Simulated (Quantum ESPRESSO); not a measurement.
Entries from a set of simulations; values are calculated unless marked as measured.

```
! title: Work function and surface energy of Ta(100) against thickness
! method: plane-wave DFT, PBE, GBRV ultrasoft pseudopotentials (and 1 further level or step)
! program: Quantum ESPRESSO 7.5
! settings of one run: cutoff 40 Ry, smearing, Marzari-Vanderbilt smearing, smearing width 0.02 Ry, SCF threshold 1.00e-7, metal on, maxstep 100, builder bcc100, a 3.31, (3, 4, 5, 6, 7, 8) layers, vacuum 7.5, k 8, k2 8, gbrv-pbe-1.5 potentials, 8×8×1 k-mesh, assume isolated esm, esm bc bc1
! cost: 3 runs, 29 min in all on 4 MPI ranks of Arm Neoverse V1, shared host (the runs of this entry)
! notes: The slabs are cut from the bulk at the tabulated lattice constant and not relaxed; the surface energy comes from a straight line through the energies of all but the thinnest slab. Spin-orbit coupling is left out; depending on the atoms that carry the levels of interest, it can split and shift them by tenths of an eV to an eV or more.
! work function of the thickest slab, PBE, GBRV ultrasoft: 4.01 eV
! unrelaxed surface energy, PBE, GBRV ultrasoft: 2.87 J/m²
! work function of the thickest slab, PBEsol, GBRV ultrasoft: 4.08 eV
! unrelaxed surface energy, PBEsol, GBRV ultrasoft: 3.24 J/m²
CELL_PARAMETERS angstrom
3.31000 0.00000 0.00000
0.00000 3.31000 0.00000
0.00000 0.00000 26.58500
ATOMIC_POSITIONS crystal
Ta 0.50000 0.50000 0.28211
Ta 0.00000 0.00000 0.34437
Ta 0.50000 0.50000 0.40662
Ta 0.00000 0.00000 0.46887
Ta 0.50000 0.50000 0.53113
Ta 0.00000 0.00000 0.59338
Ta 0.50000 0.50000 0.65563
Ta 0.00000 0.00000 0.71789
```

[Logs are printed without paths, hosts, clocks, repeated set-up lines and the standing remarks that a program may print on its own settings, such as how far it seeks lower states.]

[Hosts, paths, dates, database ids (printed as entryN), source tags and the programs' standing remarks are cut or masked in the printed files.]

[Maps of the electrostatic potential energy from the unnamed code leave out the sawtooth potential of an applied field or a dipole correction, so their vacuum need not be flat; planar profiles and work functions include it.]
